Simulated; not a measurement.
# 1 ML Co on Pd(111), fcc site, 1 substrate layers: parallel and opposed starts

Wanted: the moments of 1 ML Co on Pd(111), fcc site, 1 substrate layers and the energy of each order that was tried.

Method: PBE; plane-wave spin-polarised DFT, collinear, PAW, relaxation of atoms; PAW set soft_1.

**1. Starting point**

The cell holds 2 atoms: 1 Pd and 1 Co. Its edges and angles: a = 2.753 Å, b = 2.753 Å, c = 16.091 Å, α = 90.0°, β = 90.0°, γ = 120.0°. pseudomorphic film on the measured substrate lattice, hard-sphere layer spacings, unrelaxed, 14 A of vacuum. Vacuum lies along c.

**2. Coarse relaxation**

The atoms that the input leaves free are moved downhill until their forces fall under the threshold; the cell stays fixed.

Input file input.yaml:

```yaml
crystal:
  lattice:
    - [2.752767, 0.0, 0.0]
    - [-1.376383, 2.383966, 0.0]
    - [0.0, 0.0, 16.090928]
  atoms:
    - { symbol: Pd, position: [0.0, 0.0, 0.435028] }
    - { symbol: Co, position: [0.666667, 0.333333, 0.564972], spin: 2.0 }
magnetization:
  spin_polarized: true
kpoints:
  mp_grid: { grid: [12, 12, 1] }
hamiltonian:
  xc: pbe
  pseudopotentials: { kind: paw, paw: { folder: soft_1 } }
scf:
  occupations: { method: fermi_dirac, width: 0.1 }
  lower_state_search: "off"
relax:
  adjacent_minimum: "off"
  f_tol: 0.05
  max_steps: 40
```

Run with:

```sh
$ dft run input.yaml --threads 4 --pin off --max-ram 8192MiB --backend cpu --events-out ev --progress --plain --runs-dir out
```

Numbers of over 12 decimals in the logs are rounded to 6 here.

The program printed:

```text
Warning: the atoms were moved onto the symmetric positions of the space group found under crystal.symmetry.tolerance 1.0e-5 (fractional; no operation is sought that the atoms, as they stand in a round, miss by more than twice it, and no atom is moved by as much as it), and the run uses the moved positions. Before a round's move an operation carried an atom to 1.38e-6 Å from where it should land, the largest such dist [...]
Engine: dft, aarch64-unknown-linux-gnu
Pseudopotentials: kind: paw
Pseudopotential: Pd, paw, valence charge 18, recommended cutoff 420 eV (normal), soft_1/Pd.paw
Pseudopotential: Co, paw, valence charge 17, recommended cutoff 420 eV (normal), soft_1/Co.paw
Functional definition: PBE
  parameter kappa = 0.804
  parameter beta = 0.066725
  exchange = pbe_x(kappa = kappa, mu = beta*pi^2/3)
  correlation = pbe_c(beta = beta)
Crystal: 2 atoms, lattice volume = 105.597 Å³
Basis set: ecut = 420 eV, 2087 PW (Γ), exchange–correlation on 40×40×216 points (8 copies of the dense FFT grid, shifted against one another)
Bands: 23, of which v1, the nominal top of the filled ones, is band 18 counted from 1 (17 counted from 0)
Symmetry: 6 space group operations
Space group: P3m1 (ITA 156), of the structure as read, at distance tolerance 4.7e-5 Å
Magnetic group: BNS 156.49 (UNI 1279), of the structure as read, at distance tolerance 4.7e-5 Å
k-points: 19 of 144 (time reversal used)
Non-local potential: Pd, projectors of the file, l = 0: 2, l = 1: 2, l = 2: 2, l = 3: 1
Non-local potential: Co, projectors of the file, l = 0: 3, l = 1: 2, l = 2: 3, l = 3: 1
PAW form: soft (Blöchl's): semilocal exchange-correlation on the pseudo side does not see the compensation charge
PAW one-centre angular grid: Pd, 590 points (default); XC on 64 Gauss nodes
PAW one-centre angular grid: Co, 590 points (default); XC on 64 Gauss nodes
Initial density: superposition of atomic densities (neutral atoms: chi_scale 0, normalization atom)
Starting moments: Σ|m| = 2 μB on 1 of 2 sites
Initial wavefunctions: pseudopotential atomic-orbital guess
Functional: x = pbe(κ = 0.804, μ = 0.219515), c = pbe(β = 0.066725)
SCF iter   1: F=—  HF=-12107.342531 eV  |F-HF|=—  |Δ(HF+E_count)|=         —  Δρ=2.13e-1 (↑9.77e-2 ↓2.13e-1)  dr2=2.16e2  dr2_m=5.67e0  M=0.194 μB ∫|m|=0.243 μB  β_m=0.30  ethr=3.10e-3  ⟨swp⟩=6.7  Hψ=4165  notcnv=0
preconditioner: auto → LDOS  [metal: Δε(μ)=0.020 eV  Ē_g=7.322 eV  σ=0.100 eV  W_gap=0.05  n_scr=10 (ndim 8)  ℏωp=15.8 eV  f_vac=0.645  D(μ)=3.10/eV (n_scr^D=10)]
spin=Collinear: LDOS preconditioning applied to the charge; magnetization (m = ρ↑ − ρ↓) channel mixes plain (no charge-response kernel on spin).
SCF iter   2: F=—  HF=-12098.717000 eV  |F-HF|=—  |Δ(HF+E_count)|=    8.63e0  Δρ=5.29e-2 (↑3.63e-2 ↓5.29e-2)  dr2=3.50e1  dr2_m=8.94e-2  M=1.395 μB ∫|m|=1.454 μB  β_m=0.30  ethr=3.10e-3  ⟨swp⟩=3.3  Hψ=2223  notcnv=0  defer=2
SCF iter   3: F=—  HF=-12097.360169 eV  |F-HF|=—  |Δ(HF+E_count)|=    1.36e0  Δρ=5.57e-2 (↑2.36e-2 ↓5.57e-2)  dr2=2.16e0  dr2_m=1.35e0  M=2.218 μB ∫|m|=2.284 μB  β_m=1.00  ethr=3.10e-3  ⟨swp⟩=2.7  Hψ=1910  notcnv=0  defer=3
SCF iter   4: F=—  HF=-12097.137180 eV  |F-HF|=—  |Δ(HF+E_count)|=   2.23e-1  Δρ=1.31e-2 (↑6.04e-3 ↓1.31e-2)  dr2=4.98e-1  dr2_m=2.78e-2  M=2.118 μB ∫|m|=2.256 μB  β_m=0.30  ethr=3.10e-3  ⟨swp⟩=2.3  Hψ=1405  notcnv=0  defer=4
SCF iter   5: F=—  HF=-12097.320716 eV  |F-HF|=—  |Δ(HF+E_count)|=   1.84e-1  Δρ=1.31e-2 (↑4.22e-3 ↓1.31e-2)  dr2=4.14e-1  dr2_m=3.65e-2  M=2.268 μB ∫|m|=2.415 μB  β_m=1.00  ethr=1.42e-3  ⟨swp⟩=2.1  Hψ=1079  notcnv=0  defer=5
SCF iter   6: F=—  HF=-12097.368090 eV  |F-HF|=—  |Δ(HF+E_count)|=   4.74e-2  Δρ=1.18e-2 (↑2.61e-3 ↓1.18e-2)  dr2=2.14e-1  dr2_m=3.30e-2  M=2.139 μB ∫|m|=2.326 μB  β_m=0.30  ethr=1.18e-3  ⟨swp⟩=2.6  Hψ=1245  notcnv=0  defer=5
[...]
SCF iter  15: F=—  HF=-12097.503687 eV  |F-HF|=—  |Δ(HF+E_count)|=   9.12e-4  Δρ=7.54e-4 (↑2.16e-4 ↓7.54e-4)  dr2=6.70e-4  dr2_m=2.01e-4  M=2.271 μB ∫|m|=2.515 μB  β_m=1.00  ethr=1.33e-6  ⟨swp⟩=2.0  Hψ=969  notcnv=0  defer=6
SCF iter  16: F=—  HF=-12097.503992 eV  |F-HF|=—  |Δ(HF+E_count)|=   3.05e-4  Δρ=6.54e-4 (↑1.35e-4 ↓6.54e-4)  dr2=9.14e-4  dr2_m=8.52e-5  M=2.264 μB ∫|m|=2.512 μB  β_m=0.30  ethr=1.33e-6  ⟨swp⟩=1.6  Hψ=1012  notcnv=0  defer=6
SCF iter  17: F=—  HF=-12097.504359 eV  |F-HF|=—  |Δ(HF+E_count)|=   3.67e-4  Δρ=1.33e-4 (↑1.25e-4 ↓1.33e-4)  dr2=1.01e-7  dr2_m=1.62e-5  M=2.270 μB ∫|m|=2.518 μB  β_m=1.00  ethr=1.33e-6  ⟨swp⟩=1.0  Hψ=901  notcnv=0  defer=6
SCF iter  18: F=—  HF=-12097.504540 eV  |F-HF|=—  |Δ(HF+E_count)|=   1.81e-4  Δρ=1.90e-4 (↑6.69e-5 ↓1.90e-4)  dr2=2.86e-5  dr2_m=1.48e-5  M=2.272 μB ∫|m|=2.521 μB  β_m=1.00  ethr=2.89e-10  ⟨swp⟩=4.0  Hψ=2673  notcnv=0
SCF iter  19: F=—  HF=-12097.504651 eV  |F-HF|=—  |Δ(HF+E_count)|=   1.10e-4  Δρ=1.66e-4 (↑3.65e-5 ↓1.66e-4)  dr2=4.79e-5  dr2_m=6.27e-6  M=2.273 μB ∫|m|=2.523 μB  β_m=0.30  ethr=2.89e-10  ⟨swp⟩=3.7  Hψ=2415  notcnv=0
Mixer restart at iter 19: flushing history
spin-set hold released at iteration 19 (site moments' squared step at or under half its running peak, from the soft ceiling on): the magnetisation degrees of freedom join the quasi-Newton model from the next iteration; the mixer history was flushed
SCF iter  20: F=—  HF=-12097.504746 eV  |F-HF|=—  |Δ(HF+E_count)|=   9.58e-5  Δρ=2.37e-4 (↑5.34e-5 ↓2.37e-4)  dr2=9.92e-5  dr2_m=1.53e-5  M=2.275 μB ∫|m|=2.524 μB  β_m=0.65  ethr=2.89e-10  ⟨swp⟩=3.1  Hψ=2331  notcnv=0
SCF iter  21: F=—  HF=-12097.504847 eV  |F-HF|=—  |Δ(HF+E_count)|=   1.00e-4  Δρ=2.90e-4 (↑7.05e-5 ↓2.90e-4)  dr2=1.99e-4  dr2_m=2.09e-5  M=2.277 μB ∫|m|=2.527 μB  β_m=0.82  ethr=2.89e-10  ⟨swp⟩=3.7  Hψ=2454  notcnv=0  defer=6
SCF iter  22: F=-12097.504866 eV  HF=-12097.504862 eV  |F-HF|=4.01e-6  |Δ(HF+E_count)|=   1.51e-5  Δρ=7.28e-5 (↑6.28e-5 ↓7.28e-5)  dr2=3.09e-6  dr2_m=4.01e-6  M=2.275 μB ∫|m|=2.527 μB  ethr=2.89e-10  ⟨swp⟩=1.0  Hψ=3299  notcnv=0
SCF 1 converged in 22 iterations: F = -12097.504866 eV  dr2 = 3.09e-6
[...]
relax step   1: F+E_penalty+E_count = -12097.50486594 eV  Δ(F+E_penalty+E_count) = +0.000e0 eV  max|allowed force component| = 3.589e-1 eV/Å  Δτ_max = 0.0000 Å  (22 SCF iters, dr2 threshold 6.25e-5 eV, accepted)
[...]
relax step   2: F+E_penalty+E_count = -12097.51714054 eV  Δ(F+E_penalty+E_count) = -1.227e-2 eV  max|allowed force component| = 7.594e-2 eV/Å  Δτ_max = 0.0277 Å  (8 SCF iters, dr2 threshold 8.05e-6 eV, accepted)
[...]
relax step   3: F+E_penalty+E_count = -12097.51764446 eV  Δ(F+E_penalty+E_count) = -5.039e-4 eV  max|allowed force component| = 2.030e-3 eV/Å  Δτ_max = 0.0067 Å  (11 SCF iters, accepted)
SCF converged after 11 iterations
Magnetization: 2.2979 μB (18.6490 up, 16.3510 down)
Absolute magnetization: 2.5433 μB (∫|ρ↑−ρ↓|, with the PAW one-centre terms)
Spin contamination: 0.0894 ħ² per cell (⟨S²⟩ above its minimum at these occupations)
Per-site moments (μB) at R_I (Å): [(0.303821, 1.060933), (2.077002, 1.060933)]
Free energy (F): -12097.517644 eV
Harris-Foulkes:  -12097.517644 eV  (|F-HF|=5.01e-9)
Internal energy: -12097.404544 eV  (E = F + TS)
E sigma→0 (E₀):  -12097.461094 eV
Entropy (-TS):   -0.113101 eV (-56.550 meV/atom)
Fermi energy:    1.150476 eV
--- Per-component energies (eV) ---
  E_band       = -1013.970024
  E_kinetic    = 736.133503
  E_local      = -31593.836671  (includes V_loc(G=0)·N_el)
  E_nonlocal   = 808.167254
  E_hartree    = 15155.062772
  E_xc         = -226.935962
  E_vxc        = -288.600980  (∫ρ·V_xc dr)
  E_paw        = -5385.370312  (= ΣΔE_a)
  E_vpaw       = -985.950370  (= ΣTr[D̂ρ^β])
  E_aug_tail   = 0.000221  (compensation charges beyond the density's cutoff)
  E_ewald      = 8409.374652
  E_smearing   = -0.113101  (= −TS)
  E_closure    = 0.000000  (closes the sum)
  Σ components = -12097.517644   (vs F -12097.517644, Δ=0.00e0)
--- Forces (eV/Å), atoms counted from 1 ---
  atom   1  Pd     0.00000000    -0.00000000    -0.00202758
  atom   2  Co     0.00000000    -0.00000000     0.00203226
  max |Σ_I F_I| component: 4.68e-6 eV/Å
--- Relaxed structure (3 steps of the walk, 3 accepted, 0 SCFs on fresh bases) ---
  F+E_penalty+E_count = -12097.51764446 eV   max|allowed force component| = 2.030e-3 eV/Å
  atoms:
    - { symbol: Pd, position: [-1.7436062465889802e-17, -1.877061533766158e-17, 0.437165] }
    - { symbol: Co, position: [0.666667, 0.333333, 0.562835] }
```

Elapsed: 7.9 s, on 4 threads of Arm Neoverse V2, shared host; peak memory 0.43 GiB.

The steps of the relaxation:

```csv
step,energy less that of the first step (eV),largest force component (eV/Å)
1,0.0000,0.3589
2,-0.0123,0.0759
3,-0.0128,0.0020
```

The run keeps the 6 symmetry operations that it works with, so distortions that break them were not tested.

The atoms that moved most (Å):

```
atom     dx     dy      dz  length
 Pd1  0.000  0.000   0.034   0.034
 Co2  0.000  0.000  -0.034   0.034
```

Final coordinates:

```xyz
2
Lattice="2.7528 0.0000 0.0000 -1.3764 2.3840 0.0000 0.0000 0.0000 16.0909" Properties=species:S:1:pos:R:3
Pd    0.0000    0.0000    7.0344
Co    1.3764    0.7947    9.0565
```

The relaxation ends 6.4 meV an atom lower, with a largest force component of 0.0020 eV/Å.

**3. Relaxing the structure**

The relaxation goes on from the geometry reached so far.

input.yaml, the sections that differ from step 2:

```yaml
crystal:
  lattice:
    - [2.75276691, -2.9e-07, 0.0]
    - [-1.37638321, 2.38396622, 0.0]
    - [0.0, 0.0, 16.090928]
  atoms:
    - { symbol: Pd, position: [0.0, 0.0, 0.43716515] }
    - { symbol: Co, position: [0.66666667, 0.33333333, 0.56283485], spin: 2.0 }
kpoints:
  mp_grid: { grid: [18, 18, 1] }
relax:
  adjacent_minimum: "off"
  f_tol: 0.01
  max_steps: 60
# magnetization, hamiltonian, scf: as in step 2
```

The program printed:

```text
[...]
Crystal: 2 atoms, lattice volume = 105.597 Å³
Basis set: ecut = 420 eV, 2087 PW (Γ), exchange–correlation on 40×40×216 points (8 copies of the dense FFT grid, shifted against one another)
Bands: 23, of which v1, the nominal top of the filled ones, is band 18 counted from 1 (17 counted from 0)
Symmetry: 6 space group operations
[...]
k-points: 37 of 324 (time reversal used)
[...]
Starting moments: Σ|m| = 2 μB on 1 of 2 sites
[...]
SCF iter   1: F=—  HF=-12107.229694 eV  |F-HF|=—  |Δ(HF+E_count)|=         —  Δρ=2.12e-1 (↑9.63e-2 ↓2.12e-1)  dr2=2.07e2  dr2_m=5.61e0  M=0.221 μB ∫|m|=0.267 μB  β_m=0.30  ethr=3.10e-3  ⟨swp⟩=6.9  Hψ=8239  notcnv=0
[...]
SCF iter  22: F=-12097.530768 eV  HF=-12097.530768 eV  |F-HF|=2.47e-7  |Δ(HF+E_count)|=   1.13e-6  Δρ=2.09e-5 (↑8.34e-6 ↓2.09e-5)  dr2=2.74e-7  dr2_m=1.48e-7  M=2.359 μB ∫|m|=2.593 μB  ethr=7.14e-9  ⟨swp⟩=3.2  Hψ=6602  notcnv=0
SCF 1 converged in 22 iterations: F = -12097.530768 eV  dr2 = 2.74e-7
[...]
relax step   1: F+E_penalty+E_count = -12097.53076840 eV  Δ(F+E_penalty+E_count) = +0.000e0 eV  max|allowed force component| = 2.487e-2 eV/Å  Δτ_max = 0.0000 Å  (22 SCF iters, dr2 threshold 2.50e-6 eV, accepted)
[...]
SCF 2 converged in 5 iterations: F = -12097.530815 eV  dr2 = 6.90e-8
relax step   2: F+E_penalty+E_count = -12097.53081539 eV  Δ(F+E_penalty+E_count) = -4.699e-5 eV  max|allowed force component| = 6.331e-3 eV/Å  Δτ_max = 0.0015 Å  (5 SCF iters, accepted)
SCF converged after 5 iterations
Magnetization: 2.3592 μB (18.6796 up, 16.3204 down)
Absolute magnetization: 2.5931 μB (∫|ρ↑−ρ↓|, with the PAW one-centre terms)
[...]
Per-site moments (μB) at R_I (Å): [(0.338199, 1.059962), (2.094071, 1.059962)]
Free energy (F): -12097.530815 eV
[...]
Internal energy: -12097.431596 eV  (E = F + TS)
E sigma→0 (E₀):  -12097.481206 eV
Entropy (-TS):   -0.099220 eV (-49.610 meV/atom)
Fermi energy:    1.130791 eV
[...]
--- Forces (eV/Å), atoms counted from 1 ---
  atom   1  Pd     0.00000000    -0.00000000     0.00641630
  atom   2  Co     0.00000000     0.00000000    -0.00624643
  max |Σ_I F_I| component: 1.70e-4 eV/Å
--- Relaxed structure (2 steps of the walk, 2 accepted, 0 SCFs on fresh bases) ---
  F+E_penalty+E_count = -12097.53081539 eV   max|allowed force component| = 6.331e-3 eV/Å
  atoms:
[...]
- { symbol: Co, position: [0.666667, 0.333333, 0.562742] }
```

It took 9.4 s on 4 threads; peak memory 0.52 GiB.

No atom moved by 0.005 Å in the relaxation.

**4. Run 1 (ferro +)**

The density is converged from the given moments; the state reached depends on that start.

All moments start parallel, the simplest order.

input.yaml, the sections that differ from step 3:

```yaml
crystal:
  lattice:
    - [2.75276691, -2.9e-07, 0.0]
    - [-1.37638321, 2.38396622, 0.0]
    - [0.0, 0.0, 16.090928]
  atoms:
    - { symbol: Pd, position: [0.0, 0.0, 0.43725819] }
    - { symbol: Co, position: [0.66666667, 0.33333333, 0.56274181], spin: 2.0 }
checkpoint:
  write: ground.run
  compress: false
  write_wavefunctions: false
  write_every: 100000
# magnetization, kpoints, hamiltonian, scf: as in step 3
# relax: removed
```

The program printed:

```text
[...]
Crystal: 2 atoms, lattice volume = 105.597 Å³
Basis set: ecut = 420 eV, 2087 PW (Γ)
Bands: 23, of which v1, the nominal top of the filled ones, is band 18 counted from 1 (17 counted from 0)
Symmetry: 6 space group operations
[...]
k-points: 37 of 324 (time reversal used)
[...]
Starting moments: Σ|m| = 2 μB on 1 of 2 sites
[...]
SCF iter   1: F=—  HF=-12107.223566 eV  |F-HF|=—  |Δ(HF+E_count)|=         —  Δρ=2.12e-1 (↑9.62e-2 ↓2.12e-1)  dr2=2.06e2  dr2_m=5.61e0  M=0.222 μB ∫|m|=0.268 μB  β_m=0.30  ethr=3.10e-3  ⟨swp⟩=6.9  Hψ=8246  notcnv=0
[...]
SCF iter  19: F=—  HF=-12097.530611 eV  |F-HF|=—  |Δ(HF+E_count)|=   1.16e-4  Δρ=1.17e-4 (↑8.54e-5 ↓1.17e-4)  dr2=6.80e-5  dr2_m=8.48e-7  M=2.358 μB ∫|m|=2.588 μB  β_m=0.30  ethr=4.29e-10  ⟨swp⟩=3.5  Hψ=4184  notcnv=0  defer=9
[...]
spin-set hold released at iteration 19 (settled: charge residual and site-moment steps within their bounds): the magnetisation degrees of freedom join the quasi-Newton model from the next iteration; the mixer history was flushed
SCF iter  20: F=—  HF=-12097.530688 eV  |F-HF|=—  |Δ(HF+E_count)|=   7.72e-5  Δρ=9.32e-5 (↑9.32e-5 ↓4.29e-5)  dr2=1.42e-5  dr2_m=3.68e-6  M=2.359 μB ∫|m|=2.589 μB  β_m=0.65  ethr=4.29e-10  ⟨swp⟩=3.0  Hψ=3349  notcnv=0  defer=9
[...]
SCF iter  26: F=-12097.530792 eV  HF=-12097.530792 eV  |F-HF|=2.75e-8  |Δ(HF+E_count)|=   1.89e-7  Δρ=6.89e-6 (↑1.82e-6 ↓6.89e-6)  dr2=6.08e-8  dr2_m=1.10e-8  M=2.359 μB ∫|m|=2.593 μB  ethr=2.86e-10  ⟨swp⟩=2.6  Hψ=3406  notcnv=0
SCF 1 converged in 26 iterations: F = -12097.530792 eV  dr2 = 6.08e-8
[...]
SCF converged after 26 iterations
Magnetization: 2.3593 μB (18.6796 up, 16.3204 down)
Absolute magnetization: 2.5931 μB (∫|ρ↑−ρ↓|, with the PAW one-centre terms)
[...]
Per-site moments (μB) at R_I (Å): [(0.338183, 1.059962), (2.094107, 1.059962)]
Free energy (F): -12097.530792 eV
[...]
Internal energy: -12097.431565 eV  (E = F + TS)
E sigma→0 (E₀):  -12097.481179 eV
Entropy (-TS):   -0.099226 eV (-49.613 meV/atom)
Fermi energy:    1.130901 eV
[...]
```

It took 8.3 s on 4 threads; peak memory 0.49 GiB.

Reading the cycles: dr2 is the Hartree energy of the density residual (eV), the measure of convergence; HF is the Harris–Foulkes estimate of the energy, which meets the free energy F at convergence.

Site moment by atom:

```csv
atom,site moment (μB)
Pd1,0.34
Co2,2.09
```

The run ends ferromagnetic, with moments up to 2.09 μB.

**5. Run 2 (antiferro q=(0,1/2,0) +−)**

Wavevectors q are in fractions of the reciprocal vectors of the first cell as typed.

Now an order with opposed moments, at the same cutoff and smearing.

This order needs a doubled cell of 4 atoms.

input.yaml, the sections that differ from step 4:

```yaml
crystal:
  lattice:
    - [2.75276691, -2.9e-07, 0.0]
    - [-2.75276642, 4.76793244, 0.0]
    - [0.0, 0.0, 16.090928]
  atoms:
    - { symbol: Pd, position: [0.0, 0.0, 0.43725819] }
    - { symbol: Pd, position: [0.0, 0.5, 0.43725819] }
    - { symbol: Co, position: [0.66666667, 0.166666665, 0.56274181], spin: 2.0 }
    - { symbol: Co, position: [0.66666667, 0.666666665, 0.56274181], spin: -2.0 }
kpoints:
  mp_grid: { grid: [18, 9, 1] }
# magnetization, hamiltonian, scf, checkpoint: as in step 4
```

The program printed:

```text
[...]
Crystal: 4 atoms, lattice volume = 211.194 Å³
Basis set: ecut = 420 eV, 4139 PW (Γ)
Bands: 45, of which v1, the nominal top of the filled ones, is band 35 counted from 1 (34 counted from 0)
Symmetry: 2 space group operations
[...]
k-points: 50 of 162 (time reversal used)
[...]
Starting moments: Σ|m| = 4 μB on 2 of 4 sites
Starting magnetic order: antiferromagnet; a translation exchanges its spin sublattices: spin-degenerate at every k-point
[...]
SCF iter   1: F=—  HF=-24214.496583 eV  |F-HF|=—  |Δ(HF+E_count)|=         —  Δρ=1.64e-1 (↑1.64e-1 ↓1.64e-1)  dr2=4.10e2  dr2_m=1.10e1  M=0.000 μB ∫|m|=0.474 μB  β_m=0.30  ethr=3.10e-3  ⟨swp⟩=9.6  Hψ=10559  notcnv=0  defer=19
[...]
SCF iter   7: F=—  HF=-24194.424543 eV  |F-HF|=—  |Δ(HF+E_count)|=   1.79e-1  Δρ=6.43e-3 (↑6.43e-3 ↓6.43e-3)  dr2=1.58e-1  dr2_m=5.97e-2  M=0.000 μB ∫|m|=4.139 μB  β_m=0.30  ethr=6.33e-4  ⟨swp⟩=2.3  Hψ=2668  notcnv=0  defer=56
[...]
spin-set hold released at iteration 7 (site moments contracting): the magnetisation degrees of freedom join the quasi-Newton model from the next iteration; the mixer history was flushed
SCF iter   8: F=—  HF=-24194.514523 eV  |F-HF|=—  |Δ(HF+E_count)|=   9.00e-2  Δρ=3.83e-3 (↑3.83e-3 ↓3.83e-3)  dr2=9.46e-2  dr2_m=1.60e-2  M=0.000 μB ∫|m|=4.190 μB  β_m=0.65  ethr=2.26e-4  ⟨swp⟩=1.7  Hψ=2717  notcnv=0  defer=56
[...]
SCF iter  24: F=-24194.638510 eV  HF=-24194.638510 eV  |F-HF|=7.94e-9  |Δ(HF+E_count)|=   6.02e-8  Δρ=1.25e-6 (↑1.25e-6 ↓1.25e-6)  dr2=3.64e-9  dr2_m=2.04e-9  M=0.000 μB ∫|m|=4.446 μB  ethr=1.43e-10  ⟨swp⟩=1.7  Hψ=6011  notcnv=0
SCF 1 converged in 24 iterations: F = -24194.638510 eV  dr2 = 3.64e-9
[...]
SCF converged after 24 iterations
Magnetization: 0.0000 μB (35.0000 up, 35.0000 down)
Absolute magnetization: 4.4647 μB (∫|ρ↑−ρ↓|, with the PAW one-centre terms)
[...]
Per-site moments (μB) at R_I (Å): [(0.051834, 1.059962), (-0.051834, 1.059962), (1.989655, 1.059962), (-1.989655, 1.059962)]
Free energy (F): -24194.638510 eV
[...]
Internal energy: -24194.402616 eV  (E = F + TS)
E sigma→0 (E₀):  -24194.520563 eV
Entropy (-TS):   -0.235894 eV (-58.974 meV/atom)
Fermi energy:    1.158045 eV
[...]
```

The job ended after 17 s (4 threads; peak memory 0.84 GiB).

Site moment by atom:

| atom | site moment (μB) |
| --- | --- |
| Pd1 | 0.05 |
| Pd2 | -0.05 |
| Co3 | 1.99 |
| Co4 | -1.99 |

The run ends antiferromagnetic, with moments up to 1.99 μB, 106 meV an atom above the first run in free energy.

**6. Ranking**

Lowest of the starts tried; no proof of the ground state. Ranking, by row:

```
             typed order        final state  order kept  energy over the lowest (meV an atom)  energy (meV a magnetic atom)  largest moment (μB)  net moment (μB a cell)  atoms
                 ferro +      ferromagnetic         yes                                     0                             0                2.094                   2.359      2
antiferro q=(0,1/2,0) +-  antiferromagnetic         yes                                 105.8                         211.5                 1.99                       0      4
```

**7. Summary of results**

```
lowest state found                : ferromagnetic (typed ferro +)
largest site moment in that state : 2.09 μB
net moment a cell in that state   : 2.36 μB
next state                        : antiferromagnetic, 212 meV a magnetic atom higher
```

What this shows: Of the runs that finished, the ferromagnetic state from the start «ferro +» lies lowest, with moments up to 2.09 μB, 212 meV a magnetic atom below the next, an antiferromagnetic state. The moments on Co change by no more than 5 % between the orders, so they keep their size.

To bear in mind: Only free energies at a smearing of 0.1 eV are compared; with states at the Fermi level the differences shift at zero width. Only 2 distinct end states were reached, which is no proof of the ground state: further patterns and wavevectors are not in the ranking. The self-consistent state leaves out spin–orbit coupling, though moments sit on 4d or 5d atoms. The program's own search for lower states was off in the run that this rests on.

[Logs and program files are shortened in this print: banners, set-up blocks, solver, clock and traceback lines can be left out without a mark of their own.]

[Logs are printed without paths, hosts, clocks, repeated set-up lines and the standing remarks that a program may print on its own settings, such as how far it seeks lower states.]

[Hosts, paths, dates, database ids (printed as entryN), source tags and the programs' standing remarks are cut or masked in the printed files.]

[Where a cell is said to come from a database of computed structures, the database is the Materials Project.]
